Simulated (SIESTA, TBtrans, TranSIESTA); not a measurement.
# 2 layers of Ta in Cu(111), on the host's in-plane sites (relaxed at zero bias, lead layers held): electron transport, part 4 of 4

Which level of theory is enough for the transmission of 2 layers of Ta in Cu(111), on the host's in-plane sites (relaxed at zero bias, lead layers held)? The current runs along the third cell vector; the first and last atoms are layers of the leads.

SIESTA 5.4.2, TranSIESTA 5.4.2 and TBtrans 5.4.2; PBE, numerical atomic orbitals (DZP), PseudoDojo norm-conserving files converted to PSML; other levels are named step by step (the session's first sound run).

So far, conductance (G₀): step 6 (T(E) at 0 V) 0.367; step 8 (case basis SZP, periodic cell) 0.331; step 10 (LDA PseudoDojo norm-conserving, case functional LDA, periodic …) 0.376. Also open channels of the lead: step 6 0.802; step 8 0.802.

In doubt: a PseudoDojo file used here is known to give poor structures and forces (steps 11, 12), which bears on pressures, cells, forces and phonons.

## 11. Self-consistent junction, 0 V

This step: PBE, numerical atomic orbitals (DZP), PseudoDojo norm-conserving files converted to PSML; periodic run of the junction (SIESTA 5.4.2).

 The transverse mesh named in this case acts in the transmission step alone.

DEV.fdf

```
SystemLabel DEV
NumberOfAtoms 15
NumberOfSpecies 2
%block ChemicalSpeciesLabel
  1 29 Cu
  2 73 Ta
%endblock ChemicalSpeciesLabel
LatticeConstant 1.0 Ang
%block LatticeVectors
  2.573869 0.000000 0.000000
  1.286934 2.229036 0.000000
  0.000000 0.000000 33.698601
%endblock LatticeVectors
AtomicCoordinatesFormat Ang
%block AtomicCoordinatesAndAtomicSpecies
  0.000000 0.000000 1.050777 1
  1.286934 0.743012 3.152332 1
  2.573869 1.486024 5.253887 1
  0.000004 0.000002 7.494677 1
  1.287059 0.743091 9.734554 1
  2.573867 1.486024 11.952823 1
  -0.000040 -0.000024 14.399868 2
  1.286926 0.743009 17.200765 2
  2.573907 1.486055 19.645558 1
  0.000404 0.000371 21.863503 1
  1.286973 0.743045 24.093342 1
  2.573873 1.486027 26.282589 1
  0.000000 0.000000 28.444714 1
  1.286934 0.743012 30.546269 1
  2.573869 1.486024 32.647824 1
%endblock AtomicCoordinatesAndAtomicSpecies
XC.Functional GGA
XC.Authors PBE
PAO.BasisSize DZP
PAO.EnergyShift 0.01 Ry
PAO.SplitNorm 0.15
Mesh.Cutoff 300 Ry
ElectronicTemperature 300 K
Spin non-polarized
MaxSCFIterations 200
SCF.MustConverge true
SCF.DM.Tolerance 0.0001
SCF.H.Tolerance 0.001 eV
SCF.Mixer.Method Pulay
SCF.Mixer.Weight 0.05
SCF.Mixer.History 10
WriteMullikenPop 1
%block kgrid.MonkhorstPack
  10 0 0 0.0
  0 10 0 0.0
  0 0 2 0.0
%endblock kgrid.MonkhorstPack
%block TS.Elecs
  Left
  Right
%endblock TS.Elecs
%block TS.Elec.Left
  HS ELEC.TSHS
  DM-init bulk
  chemical-potential Left
  semi-inf-direction -A3
  electrode-position 1
  bulk true
  Eta 0.0001 eV
  Out-of-core true
  tbt.Out-of-core false
%endblock TS.Elec.Left
%block TS.Elec.Right
  HS ELEC.TSHS
  DM-init bulk
  chemical-potential Right
  semi-inf-direction +A3
  electrode-position end -1
  bulk true
  Eta 0.0001 eV
  Out-of-core true
  tbt.Out-of-core false
%endblock TS.Elec.Right
%block TS.ChemPots
  Left
  Right
%endblock TS.ChemPots
%block TS.ChemPot.Left
  mu V/2
  contour.eq
    begin
      C-Left
      T-Left
    end
%endblock TS.ChemPot.Left
%block TS.Contour.C-Left
  part circle
  from -130.0 eV + V/2 to -10 kT + V/2
  points 40
  method g-legendre
%endblock TS.Contour.C-Left
%block TS.Contour.T-Left
  part tail
  from prev to inf
  points 10
  method g-fermi
%endblock TS.Contour.T-Left
%block TS.ChemPot.Right
  mu -V/2
  contour.eq
    begin
      C-Right
      T-Right
    end
%endblock TS.ChemPot.Right
%block TS.Contour.C-Right
  part circle
  from -130.0 eV - V/2 to -10 kT - V/2
  points 40
  method g-legendre
%endblock TS.Contour.C-Right
%block TS.Contour.T-Right
  part tail
  from prev to inf
  points 10
  method g-fermi
%endblock TS.Contour.T-Right
TS.Elecs.Neglect.Principal true
TS.Contours.Eq.Pole 2.5 eV
%block TS.Contours.nEq
  neq
%endblock TS.Contours.nEq
%block TS.Contour.nEq.neq
  part line
  from -|V|/2 - 5 kT to |V|/2 + 5 kT
  delta 0.02 eV
  method mid-rule
%endblock TS.Contour.nEq.neq
Diag.ParallelOverK true
SaveElectrostaticPotential true
DM.UseSaveDM true
SolutionMethod diagon
TS.HS.Save true
```

Started as:

```bash
$ OMP_NUM_THREADS=1 mpirun -n 4 siesta DEV.fdf > dense.scf0.out
```

Output:

```text
[...]
initatomlists: Number of atoms, orbitals, and projectors:     15   285   298
siesta: k-grid: Number of k-points = 116
Attempting to read DM from file... Failed...
InitMesh: MESH = 24 x 24 x 360 = 207360
[...]
iscf     Eharris(eV)        E_KS(eV)     FreeEng(eV)     dDmax    Ef(eV) dHmax(eV)
[...]
scf:   32   -70597.437778   -70597.437777   -70597.450012  0.000111 -1.421906  0.002914
   scf:   33   -70597.437775   -70597.437776   -70597.450012  0.000124 -1.422105  0.001598
   scf:   34   -70597.437774   -70597.437775   -70597.450012  0.000046 -1.422148  0.001350
   scf:   35   -70597.437774   -70597.437774   -70597.450012  0.000026 -1.422150  0.000990
[...]
SCF Convergence by DM+H criterion
max |DM_out - DM_in|         :     0.0000261897
max |H_out - H_in|      (eV) :     0.0009900654
SCF cycle converged after 35 iterations
siesta:         Total =  -70597.437774
siesta:         Fermi =      -1.422150
Job completed
```

Elapsed: 1.7 min, on 4 MPI ranks of Arm Neoverse V2, shared host; peak memory 0.89 GiB.

Counted from each run's Fermi level, the end layer's on-site energies lie 0.060 eV from those of the bulk electrode, a step that scatters a little.

## 12. Transmission at zero bias

This step: PBE, numerical atomic orbitals (DZP), PseudoDojo norm-conserving files converted to PSML; Hamiltonian of the periodic cell between leads' self-energies (TBtrans 5.4.2).

TBT.fdf

```
TS.Voltage 0 eV
TBT.HS DEV.TSHS
%block TBT.k
  40 0 0 0.0
  0 40 0 0.0
  0 0 1 0.0
%endblock TBT.k
%block TBT.Contour.line
  from -0.62 eV to 0.62 eV
  delta 0.04 eV
  method mid-rule
%endblock TBT.Contour.line
TBT.T.Bulk true
TBT.DOS.Gf true
TBT.T.Eig 0
TBT.Elecs.Eta 0.0001 eV
%include DEV.fdf
```

Started as:

```bash
$ OMP_NUM_THREADS=1 mpirun -n 4 tbtrans TBT.fdf > dense.tbt0.out
```

Output:

```text
[set-up: chosen lines alone; mixer, timer, moment and ruler lines and repeats of a warning are left out throughout]
                           *  WELCOME TO TBtrans  *
reinit: Reading from file TBT.fdf
reinit: System Label: DEV
tbt: Number of transport k-points = 802
tbt: Electronic temperature (reference)             =  300.0000 K
tbt: No applied bias
tbt:           >> Electrodes <<
tbt: >> Left
tbt:   Chemical shift                               =    0.000000 eV
tbt:   Electronic temperature                       =  300.000000 K
[...]
tbt:   Electronic temperature                       =  300.000000 K
tbt:   Electrode self-energy imaginary Eta          =  0.1000E-03 eV
ts:              >> TBtrans contour <<
 Left principal cell is perfect!
 Right principal cell is perfect!
Region (9): [A]-device
  [ 4 -- 12 ]
  [ 1 -- 3 ]
  [ 4 -- 5 ]
  [ 13 -- 15 ]
  [ 10 -- 12 ]
Region (4): [TRI] device region
tbt: [memory] sum of electrode and sparse: 5.242 MB
tbt: Estimated file size of DEV.TBT.nc: 27.344 MB
[...]
Currents (ensure entire Fermi function window):
Left -> Right, V [V] / I [A]:  0.00000     V /  0.00000     A
Left -> Right, V [V] / P [W]:  0.00000     V /  0.00000     W
```

It took 2.2 min on 4 MPI ranks; peak memory 0.26 GiB.

One spin. Table of transmission by energy, zero at the Fermi level:

```tsv
energy (eV)	transmission
-0.600	0.273
-0.560	0.280
-0.520	0.308
-0.480	0.310
-0.440	0.314
-0.400	0.311
-0.360	0.322
-0.320	0.331
-0.280	0.340
-0.240	0.352
-0.200	0.361
-0.160	0.368
-0.120	0.368
-0.080	0.379
-0.040	0.363
0.000	0.354
0.040	0.345
0.080	0.338
0.120	0.346
0.160	0.348
0.200	0.360
0.240	0.355
0.280	0.349
0.320	0.349
0.360	0.350
0.400	0.352
0.440	0.363
0.480	0.363
0.520	0.363
0.560	0.363
0.600	0.358
```

The conductance is 0.355 G0, 3.3 % under that of the case periodic cell. The layers next to the electrodes carry up to 5.6 times the density of states of their neighbours, as a mean over the energy window, which a clean join to the bulk electrodes would not give, so these densities of states aren't the junction's own. In two junctions of this kind that were run again with their own Hamiltonian in the electrode layers, the excess vanished and the conductance moved by 4 and 5 % (one of them with a smaller broadening too); single k-points can move more. Per area that is a resistance of 0.00209 Ω µm², or 1.15 fΩ m² once the contact resistance of the lead's 0.7864 channels (thermal mean) is taken off.

## 13. Levels compared

This step: transmission of one junction over levels of basis, functional and code, with cost (SIESTA post-processed).

The levels are set side by side. They share one geometry, unless a row names other leads, so they differ by the settings that each row names.

Times from shared hosts; unsound rungs are left out. Ladder, by row:

```tsv
level	program	T at E_F, sum over listed spins	conductance (G0)	r.m.s. of T(E) from the first row	core-minutes, all zero-bias steps
periodic cell	TBtrans	0.3701	0.3669	0	9.76
basis SZP, periodic cell	TBtrans	0.3265	0.3305	0.05687	4.23
functional LDA, periodic cell	TBtrans	0.3788	0.3761	0.01245	9.17
periodic cell, transverse k mesh 40×40	TBtrans	0.3536	0.3548	0.02794	16.19
```

1e-10 stands for smaller values and for energies where a level's lead has no channel. Transmission against energy, zero at the Fermi level:

```tsv
energy (eV)	periodic cell	basis SZP, periodic cell	functional LDA, periodic cell	periodic cell, transverse k mesh …
-0.600	0.262	0.255	0.264	0.273
-0.560	0.281	0.246	0.280	0.280
-0.520	0.287	0.247	0.287	0.308
-0.440	0.309	0.277	0.333	0.314
-0.400	0.316	0.305	0.332	0.311
-0.360	0.326	0.306	0.332	0.322
-0.320	0.327	0.292	0.329	0.331
-0.280	0.335	0.280	0.337	0.340
-0.200	0.391	0.289	0.398	0.361
-0.160	0.401	0.305	0.430	0.368
-0.120	0.397	0.329	0.429	0.368
-0.080	0.418	0.374	0.421	0.379
-0.040	0.382	0.357	0.386	0.363
0.000	0.370	0.327	0.379	0.354
0.040	0.343	0.312	0.362	0.345
0.080	0.329	0.301	0.334	0.338
0.120	0.329	0.283	0.328	0.346
0.160	0.333	0.272	0.328	0.348
0.200	0.336	0.264	0.331	0.360
0.280	0.355	0.265	0.339	0.349
0.320	0.349	0.253	0.351	0.349
0.360	0.329	0.257	0.343	0.350
0.400	0.313	0.263	0.327	0.352
0.440	0.333	0.261	0.325	0.363
0.520	0.297	0.272	0.292	0.363
0.560	0.300	0.269	0.287	0.363
0.600	0.308	0.267	0.287	0.358
```

## 14. Summary of results

| Quantity | Value |
| --- | --- |
| conductance, periodic cell | 0.367 G₀ |
| conductance, basis SZP, periodic cell | 0.331 G₀ |
| conductance, functional LDA, periodic cell | 0.376 G₀ |
| conductance, periodic cell, transverse k mesh 40×40 | 0.355 G₀ |
| largest force component left on a free atom in the relaxation shown, at its settings | 0.0487 eV/Å |

The conductance is 0.367 G0 by periodic cell and spans 0.331 (basis SZP, periodic cell) to 0.376 G0 (functional LDA, periodic cell) over the 4 levels of the ladder counted here; side tests aren't counted. So the choice hardly matters here. In the case periodic cell the junction passes 46 % of what the lead's channels allow. Among rungs that give a conductance the cost spans 4.2 to 16 core-minutes on shared hosts, where costs within about 30 % count as alike and the number of cycles enters too; among the ladder's rungs the cheapest within 10 % of the conductance by periodic cell is basis SZP, periodic cell, a match at the Fermi level that need not hold over the whole curve. T(E) is not on one transverse mesh throughout (20×20 and 40×40), so differences between cases hold the meshes' errors too. The join to the bulk electrodes is poor in 4 of the transmission runs shown, as the density of states beside them shows, so differences of a few per cent between cases aren't significant. The film keeps the host's in-plane lattice and layer stacking, a strained phase that need not be stable. fcc stacking is not the stable structure of Ta, so the film is a hypothetical or metastable phase. Spin-orbit coupling is left out. Of the session's 16 records, 4 are not shown: repeated electrode runs and relaxations, cycles of the same form as earlier ones, some side tests of settings, or summaries that rest on unsound runs.

[Logs are printed without paths, hosts, clocks, repeated set-up lines and the standing remarks that a program may print on its own settings, such as how far it seeks lower states.]

[Hosts, paths, dates, database ids (printed as entryN), source tags and the programs' standing remarks are cut or masked in the printed files.]

[The hand estimate by Mott's formula is printed only where it lies within 25 % of the full integral.]
